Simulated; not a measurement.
# I(V) of Ag(100) / 6.0 Å vacuum / Ag(100)

Aim: the current through Ag(100) / 6.0 Å vacuum / Ag(100) against voltage, with the density solved under bias.

Method: plane-wave DFT, PBE, PAW files; density and current solved under bias between two reservoirs (Landauer), atoms on ideal sites.

## Step 1: Starting point

The cell holds 24 atoms: 24 Ag. Its edges and angles: a = 2.889 Å, b = 2.889 Å, c = 64.948 Å, α = 90.0°, β = 90.0°, γ = 90.0°. It derives from Ag. Regions: left lead, 12 atoms (12 Ag); right lead, 12 atoms (12 Ag). Vacuum lies along c.

## Step 2: Current against voltage

The density is solved on a 7×7 mesh with one point along the slab's normal, since vacuum closes the cell; the transmission takes a finer 14×14 mesh, because tunnelling weighs small parts of the zone. The current is taken at 300 K, and the energy step of 0.036 eV resolves that Fermi function; the density is filled with the wider smearing of 0.1 eV, which the coarser mesh needs. The outer part of each lead acts as a reservoir.

input.yaml

```yaml
crystal:
  lattice:
    - [2.8893797293, 0.0, 0.0]
    - [0.0, 2.8893797293, 0.0]
    - [0.0, 0.0, 64.9482]
  atoms:
    - { symbol: Ag, position: [0.0, 0.0, 0.1077781986] }
    - { symbol: Ag, position: [0.5, 0.5, 0.1392355754] }
    - { symbol: Ag, position: [0.0, 0.0, 0.1706929522] }
    - { symbol: Ag, position: [0.5, 0.5, 0.202150329] }
    - { symbol: Ag, position: [0.0, 0.0, 0.2336077058] }
    - { symbol: Ag, position: [0.5, 0.5, 0.2650650826] }
    - { symbol: Ag, position: [0.0, 0.0, 0.2965224594] }
    - { symbol: Ag, position: [0.5, 0.5, 0.3279798362] }
    - { symbol: Ag, position: [0.0, 0.0, 0.359437213] }
    - { symbol: Ag, position: [0.5, 0.5, 0.3908945898] }
    - { symbol: Ag, position: [0.0, 0.0, 0.4223519666] }
    - { symbol: Ag, position: [0.5, 0.5, 0.4538093434] }
    - { symbol: Ag, position: [0.5, 0.5, 0.5461906566] }
    - { symbol: Ag, position: [0.0, 0.0, 0.5776480334] }
    - { symbol: Ag, position: [0.5, 0.5, 0.6091054102] }
    - { symbol: Ag, position: [0.0, 0.0, 0.640562787] }
    - { symbol: Ag, position: [0.5, 0.5, 0.6720201638] }
    - { symbol: Ag, position: [0.0, 0.0, 0.7034775406] }
    - { symbol: Ag, position: [0.5, 0.5, 0.7349349174] }
    - { symbol: Ag, position: [0.0, 0.0, 0.7663922942] }
    - { symbol: Ag, position: [0.5, 0.5, 0.797849671] }
    - { symbol: Ag, position: [0.0, 0.0, 0.8293070478] }
    - { symbol: Ag, position: [0.5, 0.5, 0.8607644246] }
    - { symbol: Ag, position: [0.0, 0.0, 0.8922218014] }
kpoints:
  mp_grid: { grid: [7, 7, 1] }
hamiltonian:
  xc: pbe
scf:
  occupations: { method: fermi_dirac, width: 0.1 }
  max_iter: 80
output:
  current_voltage:
    leads: [[5, 7], [17, 19]]
    bias: [0.3, 0.6, 1.0, 1.5, 2.0]
    kmesh: [14, 14]
    de: 0.036
    electrode_ends: [11, 12]
  write_potential: true
  write_density: true
  volumetric_format: npy
  elf: true
```

Run with:

```console
> dft run input.yaml --threads 4 --pin off --max-ram 15360MiB --backend cpu --events-out ev --progress --plain --runs-dir out
```

Numbers of over 12 decimals in the logs are rounded to 6 here.

The program printed:

```text
Engine: dft, x86_64-unknown-linux-gnu
Pseudopotentials: kind: paw
Pseudopotential: Ag, paw, valence charge 19, recommended cutoff 420 eV (normal), Ag.paw
Functional definition: PBE
  parameter kappa = 0.804
  parameter beta = 0.066725
  exchange = pbe_x(kappa = kappa, mu = beta*pi^2/3)
  correlation = pbe_c(beta = beta)
Crystal: 24 atoms, lattice volume = 542.221 Å³
Basis set: ecut = 420 eV, 10541 PW (Γ)
Bands: 274, of which v1, the nominal top of the filled ones, is band 228 counted from 1 (227 counted from 0)
Symmetry: 16 space group operations
Space group: P4/mmm (ITA 123), of the structure as read, at distance tolerance 8.2e-5 Å
k-points: 10 of 49
Non-local potential: Ag, projectors of the file, l = 0: 3, l = 1: 2, l = 2: 2, l = 3: 1
PAW form: soft (Blöchl's): semilocal exchange-correlation on the pseudo side does not see the compensation charge
PAW one-centre angular grid: Ag, 590 points (default); XC on 64 Gauss nodes
Initial density: superposition of atomic densities (neutral atoms: chi_scale 0, normalization atom), corrected by the library's trained network
Initial wavefunctions: pseudopotential atomic-orbital guess
Functional: x = pbe(κ = 0.804, μ = 0.219515), c = pbe(β = 0.066725)
SCF iter   1: F=—  HF=-182171.851114 eV  |F-HF|=—  |Δ(HF+E_count)|=         —  Δρ=2.04e-3  dr2=1.90e0  ethr=1.77e-3  ⟨swp⟩=5.4  Hψ=9130  notcnv=0  defer=213
preconditioner: auto → LDOS  [metal: Δε(μ)=0.007 eV  Ē_g=10.213 eV  σ=0.100 eV  W_gap=0.02  n_scr=178 (ndim 8)  ℏωp=25.9 eV  f_vac=0.228  D(μ)=5.73/eV (n_scr^D=28)  β→1.0]
SCF iter   2: F=—  HF=-182171.801723 eV  |F-HF|=—  |Δ(HF+E_count)|=   4.94e-2  Δρ=1.14e-3  dr2=1.63e-2  ethr=4.17e-4  ⟨swp⟩=1.8  Hψ=3317  notcnv=0  defer=242
SCF iter   3: F=—  HF=-182171.796007 eV  |F-HF|=—  |Δ(HF+E_count)|=   5.72e-3  Δρ=9.06e-4  dr2=1.01e-2  ethr=3.58e-6  ⟨swp⟩=3.0  Hψ=4920  notcnv=0  defer=242
SCF iter   4: F=—  HF=-182171.794452 eV  |F-HF|=—  |Δ(HF+E_count)|=   1.55e-3  Δρ=2.06e-4  dr2=3.74e-4  ethr=2.22e-6  ⟨swp⟩=2.0  Hψ=3765  notcnv=0  defer=242
SCF iter   5: F=—  HF=-182171.794391 eV  |F-HF|=—  |Δ(HF+E_count)|=   6.10e-5  Δρ=5.35e-5  dr2=2.02e-5  ethr=8.20e-8  ⟨swp⟩=2.4  Hψ=3943  notcnv=0  defer=242
SCF iter   6: F=—  HF=-182171.793758 eV  |F-HF|=—  |Δ(HF+E_count)|=   6.33e-4  Δρ=1.52e-5  dr2=2.08e-6  ethr=4.43e-9  ⟨swp⟩=2.5  Hψ=4008  notcnv=0  defer=242
SCF iter   7: F=—  HF=-182171.793758 eV  |F-HF|=—  |Δ(HF+E_count)|=   9.95e-8  Δρ=4.30e-6  dr2=1.27e-7  ethr=4.57e-10  ⟨swp⟩=2.0  Hψ=3783  notcnv=0  defer=242
SCF iter   8: F=-182171.793758 eV  HF=-182171.793758 eV  |F-HF|=8.47e-9  |Δ(HF+E_count)|=   2.53e-8  Δρ=1.52e-6  dr2=2.35e-8  ethr=2.19e-11  ⟨swp⟩=13.0  Hψ=11636  notcnv=0
SCF 1 converged in 8 iterations: F = -182171.793758 eV  dr2 = 2.35e-8
  greatest PAW one-centre occupation: 1.000 electrons in one spin orbital (limit 2), on the Ag atom at site 21 (counted from 0), in its partial waves of l = 0
bias +0 V, iteration  1: dr2 5.29e-2 eV, mean Fermi level 12.0924 eV
bias +0 V, iteration  2: dr2 6.88e-3 eV, mean Fermi level 12.0873 eV
bias +0 V, iteration  3: dr2 4.74e-4 eV, mean Fermi level 12.0893 eV
bias +0 V, iteration  4: dr2 4.97e-5 eV, mean Fermi level 12.0899 eV
bias +0 V, iteration  5: dr2 2.16e-6 eV, mean Fermi level 12.0902 eV
bias +0 V, iteration  6: dr2 2.55e-7 eV, mean Fermi level 12.0904 eV
bias +0 V, iteration  7: dr2 2.76e-8 eV, mean Fermi level 12.0904 eV
bias +0.3 V, iteration  1: dr2 1.19e1 eV, mean Fermi level 12.0976 eV
bias +0.3 V, iteration  2: dr2 2.43e0 eV, mean Fermi level 12.0904 eV
bias +0.3 V, iteration  3: dr2 1.77e-3 eV, mean Fermi level 12.0906 eV
bias +0.3 V, iteration  4: dr2 4.40e-4 eV, mean Fermi level 12.0901 eV
bias +0.3 V, iteration  5: dr2 1.36e-5 eV, mean Fermi level 12.0902 eV
bias +0.3 V, iteration  6: dr2 1.31e-6 eV, mean Fermi level 12.0902 eV
bias +0.3 V, iteration  7: dr2 5.23e-8 eV, mean Fermi level 12.0902 eV
bias +0.6 V, iteration  1: dr2 1.07e-5 eV, mean Fermi level 12.0899 eV
bias +0.6 V, iteration  2: dr2 7.86e-7 eV, mean Fermi level 12.0898 eV
bias +0.6 V, iteration  3: dr2 1.79e-7 eV, mean Fermi level 12.0898 eV
bias +0.6 V, iteration  4: dr2 3.75e-9 eV, mean Fermi level 12.0898 eV
bias +1 V, iteration  1: dr2 6.90e-5 eV, mean Fermi level 12.0891 eV
bias +1 V, iteration  2: dr2 1.14e-5 eV, mean Fermi level 12.0890 eV
bias +1 V, iteration  3: dr2 2.02e-7 eV, mean Fermi level 12.0890 eV
bias +1 V, iteration  4: dr2 1.76e-7 eV, mean Fermi level 12.0890 eV
bias +1 V, iteration  5: dr2 2.72e-9 eV, mean Fermi level 12.0890 eV
bias +1.5 V, iteration  1: dr2 1.94e-3 eV, mean Fermi level 12.0875 eV
bias +1.5 V, iteration  2: dr2 2.46e-4 eV, mean Fermi level 12.0874 eV
bias +1.5 V, iteration  3: dr2 3.63e-6 eV, mean Fermi level 12.0874 eV
bias +1.5 V, iteration  4: dr2 1.91e-6 eV, mean Fermi level 12.0874 eV
bias +1.5 V, iteration  5: dr2 4.35e-8 eV, mean Fermi level 12.0874 eV
bias +2 V, iteration  1: dr2 2.80e-4 eV, mean Fermi level 12.0860 eV
bias +2 V, iteration  2: dr2 6.95e-5 eV, mean Fermi level 12.0861 eV
bias +2 V, iteration  3: dr2 5.40e-6 eV, mean Fermi level 12.0861 eV
bias +2 V, iteration  4: dr2 1.99e-7 eV, mean Fermi level 12.0861 eV
bias +2 V, iteration  5: dr2 3.54e-8 eV, mean Fermi level 12.0861 eV
transmission: 130 of 1224 steps passed
transmission: 250 of 1224 steps passed
[...]
transmission: 1224 of 1224 steps passed
WARN: The output density's exchange-correlation potential varies sharply where the density is thin. Do not read a vacuum level from v_tot or v_xc, or from such a field of the output density. On a cell that repeats whose density bears no net charge and no dipole along the vacuum's axis use v_es (v_loc + v_h of the components); under efield.dipole_correction with no amplitude use v_es + v_field, which holds any externa [...]
SCF converged after 8 iterations
Free energy (F): -182171.793758 eV
Harris-Foulkes:  -182171.793758 eV  (|F-HF|=8.47e-9)
Internal energy: -182171.611483 eV  (E = F + TS)
E sigma→0 (E₀):  -182171.702620 eV
Entropy (-TS):   -0.182275 eV (-7.595 meV/atom)
Fermi energy:    12.079123 eV
--- Per-component energies (eV) ---
  E_band       = -8008.730866
  E_kinetic    = 12659.888402
  E_local      = -702089.679417  (includes V_loc(G=0)·N_el)
  E_nonlocal   = 1920.012499
  E_hartree    = 347508.717166
  E_xc         = -4437.546043
  E_vxc        = -5638.387803  (∫ρ·V_xc dr)
  E_paw        = -93649.177524  (= ΣΔE_a)
  E_vpaw       = -9878.041025  (= ΣTr[D̂ρ^β])
  E_aug_tail   = 0.007843  (compensation charges beyond the density's cutoff)
  E_ewald      = 255916.165591
  E_smearing   = -0.182275  (= −TS)
  E_closure    = 0.000000  (closes the sum)
  Σ components = -182171.793758   (vs F -182171.793758, Δ=0.00e0)
--- Band table (eV; the first three rows and the last of 10) ---
  k-point 0: bands = [... 224 lower, 9.2312, 9.2312, 9.2851, 9.2851, 9.2852, 9.2852, 9.3979, 9.4171, ... 42 higher]
  k-point 1: bands = [... 224 lower, 9.2473, 9.2473, 9.2498, 9.2498, 9.4623, 9.4773, 10.2176, 10.2416, ... 42 higher]
  k-point 2: bands = [... 224 lower, 9.1767, 9.1767, 9.6806, 9.6905, 10.5172, 10.5332, 11.4632, 11.4901, ... 42 higher]
  k-point 9: bands = [... 224 lower, 14.3259, 14.3261, 14.7450, 14.7459, 14.9405, 14.9466, 15.3425, 15.3445, ... 42 higher]
--- Current–voltage curve ---
  leads      : [5, 7] from 7.00 to 29.47 and [17, 19] from 35.47 to 57.95 Å, reservoirs outside 21.30 and 43.65
  electrodes : end at 29.47 and 35.47 Å
  density    : 296 bands, filled at a thermal energy of 1.000e-1 eV; current at 300 K
  bias (V)   current (A)   every other point   every other energy   edges, levels   drop (V)   electrons moved   misfit (meV)   iterations
        +0      0.0000e0            0.0000e0             0.0000e0        0.0000e0     +0.000            0.00e0           89.9   7
      +0.3     2.6921e-7           2.7060e-7            2.6926e-7      1.4814e-12     +0.296           4.33e-3           89.7   7
      +0.6     5.4748e-7           5.5092e-7            5.4751e-7      1.9509e-12     +0.592           8.68e-3           89.5   4
        +1     9.5160e-7           9.5749e-7            9.5161e-7      6.9816e-12     +0.985           1.44e-2           89.3   5
      +1.5     1.5678e-6           1.5974e-6            1.5677e-6      1.9904e-11     +1.474           2.13e-2           89.1   5
        +2     2.2850e-6           2.0655e-6            2.2858e-6      8.8428e-12     +1.965           2.82e-2           88.4   5
  At 0 V the conductance is 8.9421e-7 S, 1.0711e13 S/m².
```

Elapsed: 5.7 min, on 4 threads of Intel Xeon 6975P-C (Granite Rapids), shared host; peak memory 4.8 GiB; 21 min of CPU time.

Numbers from this step:

- free energy: -182171.7938 eV
- energy at zero smearing: -182171.7026 eV
- Fermi energy: 12.08 eV
- conductance at 0 V: 1.07e13 S/m²
- conductance at 0 V per cell: 0.01154 G₀
- current at 0.3 V: 2.69e-7 A
- voltage drop at 0.3 V: 0.2958 V
- current at 0.6 V: 5.47e-7 A
- voltage drop at 0.6 V: 0.5917 V
- current at 1 V: 9.52e-7 A
- voltage drop at 1 V: 0.9853 V
- current at 1.5 V: 1.57e-6 A
- voltage drop at 1.5 V: 1.474 V
- current at 2 V: 2.29e-6 A
- voltage drop at 2 V: 1.965 V
- cell area: 8.349 Å²

Cell area 8.349 Å². The current through one cell, I by bias:

```tsv
bias (V)	current through one cell, I (μA)
0.000	0
0.300	0.269
0.600	0.547
1.000	0.952
1.500	1.57
2.000	2.29
```

Curves for up to five of the biases; the window between the two Fermi levels is ±V/2. Table of transmission per spin, zone mean by energy, zero at the mean Fermi level; read off at these points:

```tsv
energy (eV)	0 V	0.3 V	0.6 V	1.5 V	2 V
-1.26	-	-	-	-	0.00307
-1.15	-	-	-	-	0.00340
-1.04	-	-	-	0.00368	0.00375
-0.97	-	-	-	0.00399	0.00403
-0.86	-	-	-	0.00446	0.00449
-0.76	-	-	-	0.00494	0.00496
-0.65	-	-	-	0.00557	0.00557
-0.54	-	-	0.00630	0.00629	0.00627
-0.47	-	-	0.00683	0.00664	0.00677
-0.36	-	0.00766	0.00771	0.00762	0.00765
-0.25	0.00866	0.00865	0.00870	0.00861	0.00862
-0.14	0.00977	0.00978	0.00975	0.00975	0.00976
-0.04	0.0111	0.0111	0.0110	0.0110	0.0110
0.00	0.0115	0.0115	0.0115	0.0115	0.0116
0.04	0.0120	0.0120	0.0120	0.0120	0.0121
0.14	0.0135	0.0136	0.0136	0.0135	0.0138
0.25	0.0154	0.0154	0.0155	0.0156	0.0159
0.36	-	0.0175	0.0176	0.0178	0.0183
0.47	-	-	0.0199	0.0205	0.0220
0.54	-	-	0.0219	0.0227	0.0222
0.65	-	-	-	0.0267	0.0267
0.76	-	-	-	0.0320	0.0343
0.86	-	-	-	0.0339	0.0271
0.97	-	-	-	0.0418	0.0331
1.04	-	-	-	0.0526	0.0410
1.15	-	-	-	-	0.0292
1.26	-	-	-	-	0.0339
```

Open channels of the leads at 0 V, zone mean against energy, zero at the Fermi level:

```tsv
energy (eV)	channels left	channels right
-0.288	0.923	0.923
-0.252	0.923	0.923
-0.216	0.923	0.923
-0.180	0.923	0.923
-0.144	0.883	0.883
-0.108	0.883	0.883
-0.072	0.883	0.883
-0.036	0.923	0.923
0.000	0.923	0.923
0.036	0.923	0.923
0.072	0.923	0.923
0.108	0.923	0.923
0.144	0.883	0.883
0.180	0.883	0.883
0.216	0.923	0.923
0.252	0.923	0.923
0.288	0.923	0.923
```

The Hartree potential energy less that at 0 V, planar mean by z:

```tsv
z (Å)	0.3 V (eV)	0.6 V (eV)	1 V (eV)	1.5 V (eV)	2 V (eV)
0.0	5.0e-4	0.00144	0.00106	-0.00172	-0.00523
2.5	0.0696	0.140	0.234	0.349	0.462
5.0	0.135	0.271	0.452	0.677	0.900
7.5	0.149	0.299	0.498	0.745	0.993
10.0	0.150	0.299	0.498	0.746	0.995
12.5	0.149	0.299	0.498	0.746	0.994
15.0	0.149	0.298	0.497	0.743	0.990
17.5	0.149	0.297	0.494	0.740	0.985
20.0	0.148	0.296	0.493	0.737	0.983
22.5	0.148	0.296	0.492	0.736	0.982
25.0	0.148	0.296	0.493	0.738	0.984
27.5	0.147	0.295	0.491	0.734	0.979
30.0	0.149	0.298	0.497	0.743	0.991
32.5	-0.00179	-0.00164	0.00448	0.0220	0.0410
35.0	-0.149	-0.299	-0.498	-0.741	-0.985
37.5	-0.148	-0.296	-0.493	-0.735	-0.979
40.0	-0.149	-0.298	-0.496	-0.741	-0.987
42.5	-0.148	-0.296	-0.492	-0.735	-0.980
45.0	-0.148	-0.295	-0.492	-0.737	-0.983
47.5	-0.148	-0.296	-0.494	-0.740	-0.988
50.0	-0.150	-0.300	-0.500	-0.750	-1.00
52.5	-0.150	-0.301	-0.502	-0.755	-1.01
55.0	-0.150	-0.301	-0.501	-0.753	-1.00
57.5	-0.150	-0.300	-0.499	-0.751	-1.00
60.0	-0.134	-0.269	-0.449	-0.676	-0.904
62.5	-0.0672	-0.135	-0.227	-0.345	-0.463
```

Valence density in the ca plane at fractional y = 0.000, with atoms of Ag within 0.2 Å of it. It is the smooth field of the valence electrons, not physical close to the nuclei.

Values in e/Å³, 5 rows by 16 columns, each cell a mean:
```
 0  0  4  7  0  0  3  8  0  0  2  9  0  0  0  0
 0  0  1  1  0  0  0  1  0  0  0  1  0  0  0  0
 0  0  0  0  0  0  0  0  0  0  0  0  0  0  0  0
 0  0  1  2  0  0  1  2  0  0  1  2  0  0  0  0
 0  0  6 10  0  0  5 11  0  0  3 12  0  0  0  0
```
Columns run along c (16.0 Å, from fractional 0.72 to 0.97 of the cell), rows up along a (2.9 Å). Atoms in or near the plane, at fractional coordinates: Ag at (0.77, 0.00), Ag at (0.83, 0.00), Ag at (0.89, 0.00).

ELF in the ca plane at fractional y = 0.000, with atoms of Ag within 0.2 Å of it. It is the smooth field of the valence electrons, not physical close to the nuclei.

Ten even steps from '0' (0.00) to '9' (0.82), each cell a mean:
```
22122257975221122478863211123688642100000000
22222235653222222246542221122456421100000000
22222222322222222223322221222233221100000000
22222222222222222222222221222222211100000000
22222222222222222222222221222222221100000000
22222224442222222234432221122344321100000000
22222246764222222367752211123577632100000000
21112258985221112479963211124699742110000000
```
Columns run along c (16.0 Å, from fractional 0.72 to 0.97 of the cell), rows up along a (2.9 Å). Atoms in or near the plane, at fractional coordinates: Ag at (0.77, 0.00), Ag at (0.83, 0.00), Ag at (0.89, 0.00).

Electrostatic potential energy in the ca plane at fractional y = 0.000, with atoms of Ag within 0.2 Å of it. With pseudopotentials it is smooth inside the atoms' cores, unlike the true potential.

Values in eV, 5 rows by 16 columns, each cell a mean:
```
 13  14 -11 -18  12  14  -8 -20  11  15  -4 -22   9  16  16  16
 13  14   7   4  13  13   8   3  13  14  10   2  14  16  16  16
 13  13  13  12  13  13  13  12  14  13  13  12  15  16  16  16
 13  14   1  -4  13  14   3  -5  13  14   6  -7  13  16  16  16
 13  14 -14 -22  12  14 -11 -24  10  15  -7 -25   7  16  16  16
```
Columns run along c (16.0 Å, from fractional 0.72 to 0.97 of the cell; values clipped at the 3rd and 97th percentile), rows up along a (2.9 Å). Atoms in or near the plane, at fractional coordinates: Ag at (0.77, 0.00), Ag at (0.83, 0.00), Ag at (0.89, 0.00).

The biased cycles converged, and the potential of a lead differs from one period to the next by at most 90 meV, more than the few hundredths of an eV wanted.

By hand: at 2 V the transmission averages 0.0147 per spin between −V/2 and V/2, so I ≈ G0 T V = 7.748×10⁻⁵ S × 0.0147 × 2 V = 2.3e-6 A, against 2.3e-6 A from the program's sum.

## Step 3: Slope of the curve

This step: plane-wave DFT, PBE, PAW files; density and current solved under bias between two reservoirs (Landauer), differences of the sweep.

The dI/dV by differences by bias:

```tsv
bias (V)	dI/dV by differences (G0 a cell)
0.150	0.0116
0.450	0.0120
0.800	0.0130
1.250	0.0159
1.750	0.0185
```

(Continued in part 2 of 2.)

[Logs are printed without paths, hosts, clocks, repeated set-up lines and the standing remarks that a program may print on its own settings, such as how far it seeks lower states.]

[Hosts, paths, dates, database ids (printed as entryN), source tags and the programs' standing remarks are cut or masked in the printed files.]
